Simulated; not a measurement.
# Be10PtAu (Au on 50 % of the Pt sites, one arrangement): spectral function in the small cell's zone

How much of the parent's band structure survives the second element in Be10PtAu (Au on 50 % of the Pt sites, one arrangement)? Spin–orbit coupling is left out of the bands unless a step names it.

Method: DFT, PBE, plane-wave PAW, default files, scalar-relativistic, in the first sound run; inputs show where later runs differ.

Most raw output is cut from this account.

The structure was built from a prototype and need not be the compound's stable phase.

## Step 1: Set-up

Symmetry: P-4m2, No. 115, tetragonal system. The conventional cell has a = 4.264 Å, b = 4.264 Å, c = 6.030 Å, α = 90.00°, β = 90.00°, γ = 90.00°. Nearest to Au lie 16 Be at 2.50 to 2.61 Å. Pt has 16 Be at 2.50 to 2.61 Å nearest. Nearest to Be lie 9 Be at 2.12 to 2.50 Å and 2 Pt at 2.50 Å and 1 Au at 2.50 Å. Nearest to Be lie 9 Be at 2.12 to 2.50 Å and 2 Au at 2.50 Å and 1 Pt at 2.50 Å. Be has 12 Be at 2.50 Å and 2 Au at 2.61 Å and 2 Pt at 2.61 Å nearest. It derives from Be5Pt. How the cell was made: substitutional alloy; site: Pt; solute: Au; fraction 0.5; sites picked by the rule 'random', which a small cell need not show; lattice typed at the start. Farther neighbours are not listed.

## Step 2: Relaxation

Atoms near a foreign or missing neighbour move off the ideal sites, so they are relaxed first.

input.yaml

```yaml
crystal:
  lattice:
    - [6.02980207, 0.0, 0.0]
    - [0.0, 6.02980207, 0.0]
    - [0.0, 0.0, 6.02980207]
  atoms:
    - { symbol: Au, position: [0.0, 0.0, 0.0] }
    - { symbol: Pt, position: [0.5, 0.5, 0.0] }
    - { symbol: Au, position: [0.5, 0.0, 0.5] }
    - { symbol: Pt, position: [0.0, 0.5, 0.5] }
    - { symbol: Be, position: [0.6242626234, 0.3757373767, 0.6242626234] }
    - { symbol: Be, position: [0.1242626234, 0.8757373767, 0.6242626234] }
    - { symbol: Be, position: [0.1242626234, 0.3757373767, 0.1242626234] }
    - { symbol: Be, position: [0.6242626234, 0.8757373767, 0.1242626234] }
    - { symbol: Be, position: [0.6242626234, 0.6242626234, 0.3757373767] }
    - { symbol: Be, position: [0.1242626234, 0.1242626234, 0.3757373767] }
    - { symbol: Be, position: [0.1242626234, 0.6242626234, 0.8757373767] }
    - { symbol: Be, position: [0.6242626234, 0.1242626234, 0.8757373767] }
    - { symbol: Be, position: [0.3757373767, 0.6242626234, 0.6242626234] }
    - { symbol: Be, position: [0.8757373767, 0.1242626234, 0.6242626234] }
    - { symbol: Be, position: [0.8757373767, 0.6242626234, 0.1242626234] }
    - { symbol: Be, position: [0.3757373767, 0.1242626234, 0.1242626234] }
    - { symbol: Be, position: [0.3757373767, 0.3757373767, 0.3757373767] }
    - { symbol: Be, position: [0.8757373767, 0.8757373767, 0.3757373767] }
    - { symbol: Be, position: [0.8757373767, 0.3757373767, 0.8757373767] }
    - { symbol: Be, position: [0.3757373767, 0.8757373767, 0.8757373767] }
    - { symbol: Be, position: [0.75, 0.75, 0.75] }
    - { symbol: Be, position: [0.25, 0.25, 0.75] }
    - { symbol: Be, position: [0.25, 0.75, 0.25] }
    - { symbol: Be, position: [0.75, 0.25, 0.25] }
kpoints:
  mp_grid: { grid: [6, 6, 6] }
scf:
  occupations: { method: fermi_dirac, width: 0.05 }
  n_extra_bands: 25
hamiltonian:
  xc: pbe
  pseudopotentials: { kind: paw }
output:
  forces: true
relax:
  f_tol: 0.04
  max_steps: 40
```

Launch:

```
dft run input.yaml --threads 4 --pin off --max-ram 12288MiB --backend cpu --events-out ev --progress --plain --runs-dir out
```

The job ended after 23 s (4 threads of Intel Xeon Platinum 8488C (Sapphire Rapids), shared host; peak memory 1.1 GiB).

The steps of the relaxation:

```tsv
step	energy less that of the first step (eV)	largest force component (eV/Å)
1	0.0000	0.4196
2	-0.1514	0.0836
3	-0.1570	0.0150
```

The run keeps the 16 symmetry operations that it works with, so distortions that break them were not tested.

The atoms that moved most (Å):

```tsv
atom	dx	dy	dz	length
Be21	0.000	-0.076	0.000	0.076
Be23	0.000	-0.076	0.000	0.076
Be22	0.000	0.076	0.000	0.076
Be24	0.000	0.076	0.000	0.076
Be8	-0.005	-0.029	-0.005	0.030
Be6	-0.005	-0.029	-0.005	0.030
Be18	0.005	-0.029	0.005	0.030
Be20	0.005	-0.029	0.005	0.030
```

This step gave:

| Property | Result |
| --- | --- |
| free energy | -53206.5760 eV |
| energy at zero smearing | -53206.5634 eV |
| smearing term TS | 0.02524 eV |
| Fermi energy | 12.93 eV |
| symmetry operations | 16 |

The relaxation ends 6.5 meV an atom lower, with a largest force component of 0.015 eV/Å.

## Step 3: Effective bands

The supercell folds the bands of 4 small cells together. Projecting each state on the small cell's wave vectors undoes that and gives the initial-state part of what angle-resolved photoemission maps, without matrix elements.

input.yaml

```yaml
crystal:
  lattice:
    - [6.02980207, 0.0, 0.0]
    - [0.0, 6.02980207, 0.0]
    - [0.0, 0.0, 6.02980207]
  atoms:
    - { symbol: Au, position: [0.0, 0.0, 0.0] }
    - { symbol: Pt, position: [0.5, 0.5, 0.0] }
    - { symbol: Au, position: [0.5, 0.0, 0.5] }
    - { symbol: Pt, position: [0.0, 0.5, 0.5] }
    - { symbol: Be, position: [0.626688448, 0.378704548, 0.626688448] }
    - { symbol: Be, position: [0.1233644285, 0.8709678523, 0.6233644285] }
    - { symbol: Be, position: [0.126688448, 0.378704548, 0.126688448] }
    - { symbol: Be, position: [0.6233644285, 0.8709678523, 0.1233644285] }
    - { symbol: Be, position: [0.626688448, 0.621295452, 0.373311552] }
    - { symbol: Be, position: [0.1233644285, 0.1290321477, 0.3766355715] }
    - { symbol: Be, position: [0.126688448, 0.621295452, 0.873311552] }
    - { symbol: Be, position: [0.6233644285, 0.1290321477, 0.8766355715] }
    - { symbol: Be, position: [0.373311552, 0.621295452, 0.626688448] }
    - { symbol: Be, position: [0.8766355715, 0.1290321477, 0.6233644285] }
    - { symbol: Be, position: [0.873311552, 0.621295452, 0.126688448] }
    - { symbol: Be, position: [0.3766355715, 0.1290321477, 0.1233644285] }
    - { symbol: Be, position: [0.373311552, 0.378704548, 0.373311552] }
    - { symbol: Be, position: [0.8766355715, 0.8709678523, 0.3766355715] }
    - { symbol: Be, position: [0.873311552, 0.378704548, 0.873311552] }
    - { symbol: Be, position: [0.3766355715, 0.8709678523, 0.8766355715] }
    - { symbol: Be, position: [0.75, 0.7374298262, 0.75] }
    - { symbol: Be, position: [0.25, 0.2625701738, 0.75] }
    - { symbol: Be, position: [0.25, 0.7374298262, 0.25] }
    - { symbol: Be, position: [0.75, 0.2625701738, 0.25] }
kpoints:
  mp_grid: { grid: [6, 6, 6] }
scf:
  occupations: { method: fermi_dirac, width: 0.05 }
  n_extra_bands: 25
hamiltonian:
  xc: pbe
  pseudopotentials: { kind: paw }
output:
  forces: true
  stress: true
  efg: { contact_densities: true }
  dos:
    projected:
      site_lists:
        Au1: [0, 2]
        Pt2: [1, 3]
        Be5: [4, 6, 8, 10, 12, 14, 16, 18]
        Be6: [5, 7, 9, 11, 13, 15, 17, 19]
        Be21: [20, 21, 22, 23]
    de: 0.05
    e_range: [-30, 12]
    method: { smearing: { sigma: 0.1, scheme: gaussian } }
  eigenstates:
    kpoints:
      - [0.0, 0.0, 0.0]
      - [0.0, 0.0, -0.1]
      - [0.0, 0.0, -0.2]
      - [0.0, 0.0, -0.3]
      - [0.0, 0.0, -0.4]
      - [0.0, 0.0, -0.5]
      # [... 33 more points ...]
      - [0.25, 0.0, 0.0]
      - [0.125, 0.0, 0.0]
    e_range: [-9.0, 4.0]
    unfold: { supercell_matrix: [[-1, 1, 1], [1, -1, 1], [1, 1, -1]] }
```

The job ended after 32 s (4 threads; peak memory 1.3 GiB).

This step gave:

```yaml
pressure: 1.546 GPa
zero_of_energy: Fermi level
share_of_occupied_states_in_no_projected_shell: 0.1821 of the occupied states in the window
dos_at_the_fermi_level: 2.954 states/eV/cell
```

A(k,E), total over k along the path and E. Zero: Fermi level.

Ten even steps from '0' (0.01 eV⁻¹) to '9' (4.25 eV⁻¹), each cell a mean:
```
950000000002013479511333123100
530000000001333355884322310000
020000000001300110025554200000
000000000002021200000110110000
002000000010002000000000020000
000310000220000000000000002100
410023333100002334200000001333
771000000000010156662000002200
035000000000010320215200011100
004400002321201300010463210021
000611221014324000021013300012
000172100012142000002223410000
001344001330110000000111233310
332013545333213333331000021134
100113464444332101012222226556
221113665443321222223555555556
121246432323333111123322322343
445653455333223544433333321124
997421001343467899986555431120
123455433322343211133211234643
000012344444410000001200016544
000000001452000000000133344310
```
Columns: k along the path (Å⁻¹) from 0 to 4.68 (not evenly spaced); rows upwards: E (eV) from -8.7 to 2.68.

Peaks of A(k,E) at the labelled points: for each region the eleven nearest the zero at most, each over 6 % of that point's highest, and the highest may be left out; weight and spread sum the levels within three half widths or 0.3 eV, so near peaks share levels. Peaks of the spectral function, the first 40 of 59 rows:

```tsv
point	weight on	E (eV)	A (1/eV)	weight near the peak	rms spread of levels (eV)
Γ	total	-7.06	5.921	1.72	0
Γ	total	-6.68	6.08	2.119	0.049
Γ	total	-5.7	1.367	0.368	0
Γ	total	-5.18	2.05	0.63	0.022
Γ	total	-4.26	3.232	0.999	0
Γ	total	-1.22	2.633	2.58	0.124
Γ	total	-0.94	6.6	2.58	0.124
Γ	total	-0.54	1.774	0.422	-
Γ	total	1.88	3.488	0.992	0
Γ	total	2.42	9.16	2.956	0.019
X	total	-7.94	3.389	1	0
X	total	-7.54	3.426	1	0
X	total	-6.34	3.428	1.5	0.083
X	total	-5.64	2.239	1.5	0.134
X	total	-5.36	3.968	2	0.166
X	total	-4.66	6.438	2.5	0.07
X	total	-2.96	1.716	0.5	-
X	total	-2.54	1.711	0.5	-
X	total	-0.74	3.197	1	0
U	total	-6.24	1.614	0.782	0.131
U	total	-5.98	1.834	0.782	0.131
U	total	-5.6	3.158	1.201	0.094
U	total	-4.74	2.992	1.494	0.099
U	total	-4.56	3.035	1.494	0.099
U	total	-3.74	2.675	0.873	0.084
U	total	-3.44	1.418	0.341	0
U	total	-2.28	2.33	0.989	0.078
U	total	0.04	3.122	0.982	0
K	total	-6.78	1.866	1.055	0.135
K	total	-6.36	2.321	0.73	0.041
K	total	-5.64	2.311	0.617	-
K	total	-5.28	2.916	0.756	-
K	total	-4.98	3.242	0.883	-
K	total	-4.5	2.645	0.902	0.094
K	total	-3.64	3.197	0.977	-
K	total	-2.6	1.15	0.97	0.13
K	total	-2.32	2.408	1.028	0.142
K	total	0.08	3.135	0.984	0
L	total	-5.86	1.95	0.5	0
L	total	-5.5	2.161	1.5	0.142
```

The DOS has structure finer than the step of the table below, so its rows give means over 1 eV, whole bins alone (the curve runs from -13.4 to 6.33 eV). Peaks (eV: height): total -7.5: 14.8, -7.0: 16.8, -6.3: 17.7, -5.4: 18.5; Be 2s -9.4: 3.44, -7.6: 5.88, -4.2: 3.13, -3.4: 4.59; Au 5d -7.0: 11.7, -6.3: 10.2; Pt 5d -5.4: 11.5, -4.8: 6.25, -3.3: 3.12; Be 2p* -2.3: 4.93, 3.1: 5.93, 4.4: 5.78, 5.6: 9.61.

* holds the states left over by the projection beside any projected weight of its own, shared among the starred shells. The DOS by E, zero at the Fermi level; means over each step; 7 of 9 lines; values in states/eV/cell:

```tsv
E (eV)	total	Be 2s	Au 5d	Pt 5d	Be 2p*	Au 6s	Pt 6s
-12	0.107	0.0778	1.3e-5	0	5.8e-4	0.0148	0.0134
-11	1.54	1.10	0.00501	0.00379	0.0118	0.221	0.191
-10	2.87	1.91	0.0699	0.0456	0.0362	0.432	0.364
-9	3.59	2.14	0.312	0.148	0.0688	0.458	0.436
-8	9.12	4.60	3.13	0.719	0.273	0.174	0.138
-7	13.9	2.54	8.24	1.80	0.614	0.221	0.361
-6	13.3	2.05	4.78	4.73	0.737	0.491	0.406
-5	11.1	1.58	1.36	6.40	0.811	0.411	0.382
-4	7.20	2.55	0.613	2.04	1.39	0.145	0.183
-3	9.30	2.91	0.510	1.75	3.19	0.143	0.150
-2	6.47	1.23	0.178	0.556	3.57	0.119	0.0993
-1	1.94	0.313	0.0654	0.152	1.14	0.0198	0.0235
0	3.37	0.846	0.148	0.362	1.64	0.0256	0.0274
1	3.65	0.646	0.117	0.211	2.19	0.0200	0.0204
2	5.06	1.56	0.0910	0.210	2.49	0.110	0.1000
3	7.87	1.91	0.111	0.238	4.36	0.201	0.170
4	7.35	1.94	0.0784	0.163	3.99	0.216	0.168
5	8.18	2.16	0.0737	0.153	4.63	0.0991	0.139
```

Sums over each group's atoms; a table of it gives point samples, which can step over narrow peaks. The DOS of the group by E, zero at the Fermi level; values in states/eV:

```tsv
E (eV)	Au1: Au 5d	Pt2: Pt 5d	Be6: Be 2s	Be5: Be 2s	Be21: Be 2s	Au1: Au 6s	Pt2: Pt 6s
-13	0	0	0	0	0	0	0
-12	0	0	1.8e-4	1.8e-4	8.3e-5	8.2e-5	7.5e-5
-11	0.00313	0.00238	0.406	0.402	0.194	0.201	0.172
-10	0.0616	0.0413	0.786	0.843	0.370	0.465	0.347
-9	0.321	0.152	0.861	0.819	0.232	0.456	0.454
-8	2.81	0.656	1.98	1.95	0.610	0.198	0.126
-7	10.4	1.54	0.746	0.977	0.324	0.228	0.341
-6	4.08	4.41	0.834	0.961	0.322	0.367	0.448
-5	0.858	5.42	0.722	0.299	0.209	0.340	0.401
-4	0.583	1.92	1.16	0.851	0.244	0.102	0.155
-3	0.412	1.64	0.952	1.29	0.385	0.142	0.143
-2	0.188	0.582	0.545	0.581	0.223	0.142	0.125
-1	0.0456	0.0882	0.0739	0.0944	0.0353	0.0333	0.0406
0	0.143	0.332	0.210	0.190	0.392	0.0273	0.0277
1	0.121	0.212	0.243	0.257	0.120	0.0213	0.0227
2	0.0948	0.214	0.547	0.548	0.687	0.126	0.0692
3	0.132	0.229	0.700	0.690	0.479	0.210	0.163
4	0.0663	0.131	0.679	0.647	0.534	0.303	0.166
5	0.0640	0.134	0.839	0.798	0.163	0.0789	0.109
6	0.0362	0.0917	0.383	0.453	0.422	0.0629	0.0802
```

This run's widths, added to any smearing of the DOS itself: Gaussian 0.2 eV, Lorentzian 0.05 eV plus 0.08 an eV of depth. The intensity by binding energy, zero at the Fermi level; values in % of the maximum within 13 eV:

```tsv
binding energy (eV)	21.2 eV	150 eV	1486.7 eV	8047.8 eV	9251.7 eV
-1.0	1.04	1.01	0.791	0.808	0.812
-0.5	1.39	1.31	0.992	1.01	1.02
0.0	8.47	6.98	3.87	3.93	3.95
0.5	15.3	12.9	7.43	7.41	7.43
1.0	9.83	6.03	3.65	4.07	4.18
1.5	12.9	8.65	5.07	5.53	5.65
2.0	29.4	20.6	11.2	12.2	12.5
2.5	36.0	28.4	16.2	17.1	17.4
3.0	47.3	41.5	25.7	26.0	26.2
3.5	54.6	51.1	33.6	33.2	33.3
4.0	47.2	45.3	33.6	33.6	33.7
4.5	53.4	50.3	43.7	44.3	44.5
5.0	76.3	70.5	72.6	72.8	72.9
5.5	99.3	94.6	99.5	99.5	99.6
6.0	88.5	91.9	93.2	94.1	94.1
6.5	83.4	93.6	94.3	95.6	95.7
7.0	85.4	99.8	96.6	97.5	97.4
7.5	74.8	89.0	73.9	74.2	74.1
8.0	52.1	63.4	43.1	43.6	43.7
8.5	31.5	39.1	21.3	22.6	23.0
9.0	21.2	27.2	12.7	14.9	15.6
9.5	17.1	22.5	8.65	11.2	11.9
10.0	13.6	18.2	5.89	8.09	8.74
10.5	10.1	14.0	4.06	5.75	6.25
11.0	6.79	10.1	2.88	4.08	4.44
11.5	-	6.44	2.05	2.76	2.97
12.0	-	3.67	1.48	1.82	1.93
12.5	-	2.37	1.14	1.34	1.39
13.0	-	1.74	0.933	1.06	1.09
```

Maxima picked by a test of local sharpness, so broad peaks and shoulders can be missing; peaks within 0.45 eV of a curve's cut are left out. Valence peaks, by row:

```tsv
photon energy (eV)	binding energy (eV)	height (% of the maximum within 13 eV)	main shell	its share (%)
21.2	6.9	85.83	Au 5d	59.9
21.2	5.45	100	Pt 5d	64.99
21.2	3.3	57.96	Pt 5d	39.74
21.2	1.15	11.3	Be 2p*	47.72
21.2	0.35	16.42	Be 2s	35.49
150	6.95	100	Au 5d	65.68
150	6.25	94.97	Au 5d	55.11
150	5.5	94.77	Pt 5d	53.25
150	3.35	53.18	Be 2s	48.44
150	0.35	14.21	Be 2s	54.95
1487	6.9	98.03	Au 5d	78.7
1487	6.25	96.24	Au 5d	64.1
1487	5.45	100	Pt 5d	66.79
1487	3.35	34.25	Pt 5d	69.66
1487	0.4	7.891	Pt 5d	64.56
8048	6.85	99.07	Au 5d	76.98
8048	6.25	97.48	Au 5d	63.18
8048	5.45	100	Pt 5d	63.82
8048	3.35	34	Pt 5d	67.05
8048	0.4	7.876	Pt 5d	61.81
9252	6.85	98.99	Au 5d	76.49
9252	6.25	97.55	Au 5d	62.69
9252	5.45	100	Pt 5d	63.15
9252	3.35	34.05	Pt 5d	66.26
9252	0.4	7.9	Pt 5d	60.98
```

Shapes are the site's partial DOS without matrix elements, which overweights lines from ligand s bands. Table of intensity by emission energy less the core level's binding energy, zero at the Fermi level; read off at these points; values in % of the unpolarised maximum:

```tsv
emission energy less the core level's binding energy (eV)	Au L-beta5	Pt L-beta5
-13.00	20.9	15.1
-12.50	24.0	17.0
-12.00	27.6	19.4
-11.50	32.1	22.2
-11.00	37.4	25.6
-10.50	43.8	29.6
-10.00	51.3	34.4
-9.50	60.0	40.2
-9.00	69.5	46.9
-8.50	79.3	54.6
-8.00	88.3	63.2
-7.50	95.4	72.3
-7.00	99.4	81.4
-6.78	100.0	85.2
-6.50	99.6	89.7
-6.00	96.1	96.0
-5.50	89.8	99.5
-5.28	86.3	100.0
-5.00	81.6	99.6
-4.50	72.8	96.3
-4.00	64.2	90.5
-3.50	56.2	83.0
-3.00	48.9	74.6
-2.50	42.5	66.0
-2.00	36.9	57.7
-1.50	32.1	50.1
-1.00	28.0	43.3
-0.50	24.4	37.3
0.00	21.4	32.2
0.50	18.8	27.8
1.00	16.6	24.1
```

Sums over each group's atoms; left-over states aren't shared out by site. Site centres, by row:

```tsv
group	element	shell	occupied states	centre of occupied part (eV)	centre up to the window's top (eV)
Au1	Au	6s	2.86	-7.106	-4.945
Au1	Au	5d	19.33	-6.538	-6.27
Pt2	Pt	6s	2.757	-6.952	-4.786
Pt2	Pt	5d	18.55	-5.148	-4.658
Be5	Be	2s	9.52	-6.377	-3.536
Be6	Be	2s	9.567	-6.305	-3.469
Be21	Be	2s	4.38	-6.195	-2.724
```

Window up to 6.3 eV. Shell moments, by row:

```tsv
element	shell	occupied states an atom	centre of occupied part (eV)	rms width of occupied part (eV)	centre up to the window's top (eV)	rms width up to the window's top (eV)
Au	6s	1.43	-7.106	2.599	-4.945	4.919
Au	6p*	0.6446	-3.342	2.047	1.286	3.874
Au	5d	9.666	-6.538	1.305	-6.27	2.036
Be	2s	1.173	-6.314	2.757	-3.342	5.187
Pt	6s	1.379	-6.952	2.572	-4.786	4.918
Pt	6p*	0.649	-3.365	2.068	1.266	3.891
Pt	5d	9.274	-5.148	1.49	-4.658	2.43
Be	2p*	0.6221	-3.201	1.898	1.39	3.771
```

Recipe: projected DOS times atomic cross section and asymmetry factor (linear light, 0° from the polarisation), occupied states only, Fermi edge at 77 K, a Lorentzian width of 0.05 eV growing by 0.08 eV per eV of binding energy, and a resolution of 0.2 eV. Curves are cut 10 eV under the photon energy, above any shell that the free atom's threshold puts out of reach, or at the lower edge of the window: 11.2 eV at 21.2 eV, 13.4 eV at 150 eV, 13.4 eV at 1486.7 eV, 13.4 eV at 8047.8 eV and 13.4 eV at 9251.7 eV. A star in tables and legends marks shells that hold the states left over by the projection (18.2 % of the filled ones), a stand-in for orbitals that the files don't project on. Matrix elements of the solid and inelastic losses aren't modelled, nor non-dipole terms, which matter above 3 keV.

How the area divides among the shells (%):

```tsv
shell	21.2 eV	150 eV	1486.7 eV	8047.8 eV	9251.7 eV
Au 6s	0.2	1.0	1.1	3.6	4.3
Au 5d	28.4	34.9	51.3	50.0	49.3
Be 2s	26.4	34.6	1.5	0.5	0.5
Pt 6s	0.1	1.0	1.0	3.3	4.0
Pt 5d	36.2	27.7	44.8	41.8	41.1
Be 2p*	7.8	0.8	0.0	0.0	0.0
```

Cross sections used, in Mb an electron:

```tsv
shell	21.2 eV	150 eV	1486.7 eV	8047.8 eV	9251.7 eV
Au 6s	0.081	0.0060	2.8e-4	1.5e-5	1.1e-5
Au 5d	3.0	0.027	0.0024	3.9e-5	2.6e-5
Be 2s	0.70	0.021	4.6e-5	2.2e-7	1.4e-7
Pt 6s	0.067	0.0059	2.6e-4	1.4e-5	1.1e-5
Pt 5d	3.6	0.023	0.0022	3.4e-5	2.2e-5
Be 2p*	0.45	0.0015	3.4e-7	3.2e-10	1.8e-10
```

States with weight above 0.08 nearest the zero at Γ of the zone, within the window kept, -9.0 to 2.7 eV (levels that the program groups as degenerate share a row):

```tsv
E (eV)	weight, total
-5.70	0.37
-5.21	0.30
-5.16	0.33
-4.26	1.00
-1.23	0.60
-0.94	1.98
-0.53	0.42
1.88	0.99
2.40	1.98
2.44	0.98
```

States with weight above 0.08 nearest the zero at X of the zone, within the window kept, -9.0 to 2.7 eV (levels that the program groups as degenerate share a row):

```tsv
E (eV)	weight, total
-5.65	0.50
-5.36	1.00
-5.18	0.50
-4.74	0.50
-4.67	0.50
-4.66	1.00
-4.53	0.50
-2.97	0.50
-2.54	0.50
-0.74	1.00
```

States with weight above 0.08 nearest the zero at U of the zone, within the window kept, -9.0 to 2.7 eV (levels that the program groups as degenerate share a row):

```tsv
E (eV)	weight, total
-5.54	0.36
-5.36	0.20
-4.75	0.74
-4.55	0.76
-3.99	0.11
-3.74	0.76
-3.44	0.34
-2.42	0.38
-2.26	0.61
0.05	0.98
```

States with weight above 0.08 nearest the zero at K of the zone, within the window kept, -9.0 to 2.7 eV (levels that the program groups as degenerate share a row):

```tsv
E (eV)	weight, total
-6.27	0.16
-5.65	0.62
-5.29	0.76
-4.97	0.88
-4.51	0.73
-4.27	0.17
-3.65	0.98
-2.60	0.26
-2.31	0.70
0.07	0.98
```

The largest force component on a free atom is 0.015 eV/Å, so the atoms are at rest for these settings too. At the Fermi level the DOS is 2.95 states/eV a cell.

(Part 1 of 2 ends here.)

[Logs are printed without paths, hosts, clocks, repeated set-up lines and the standing remarks that a program may print on its own settings, such as how far it seeks lower states.]

[Hosts, paths, dates, database ids (printed as entryN), source tags and the programs' standing remarks are cut or masked in the printed files.]

[Maps of the electrostatic potential energy from the program leave out the sawtooth potential of an applied field or a dipole correction, so their vacuum need not be flat; work functions include it.]
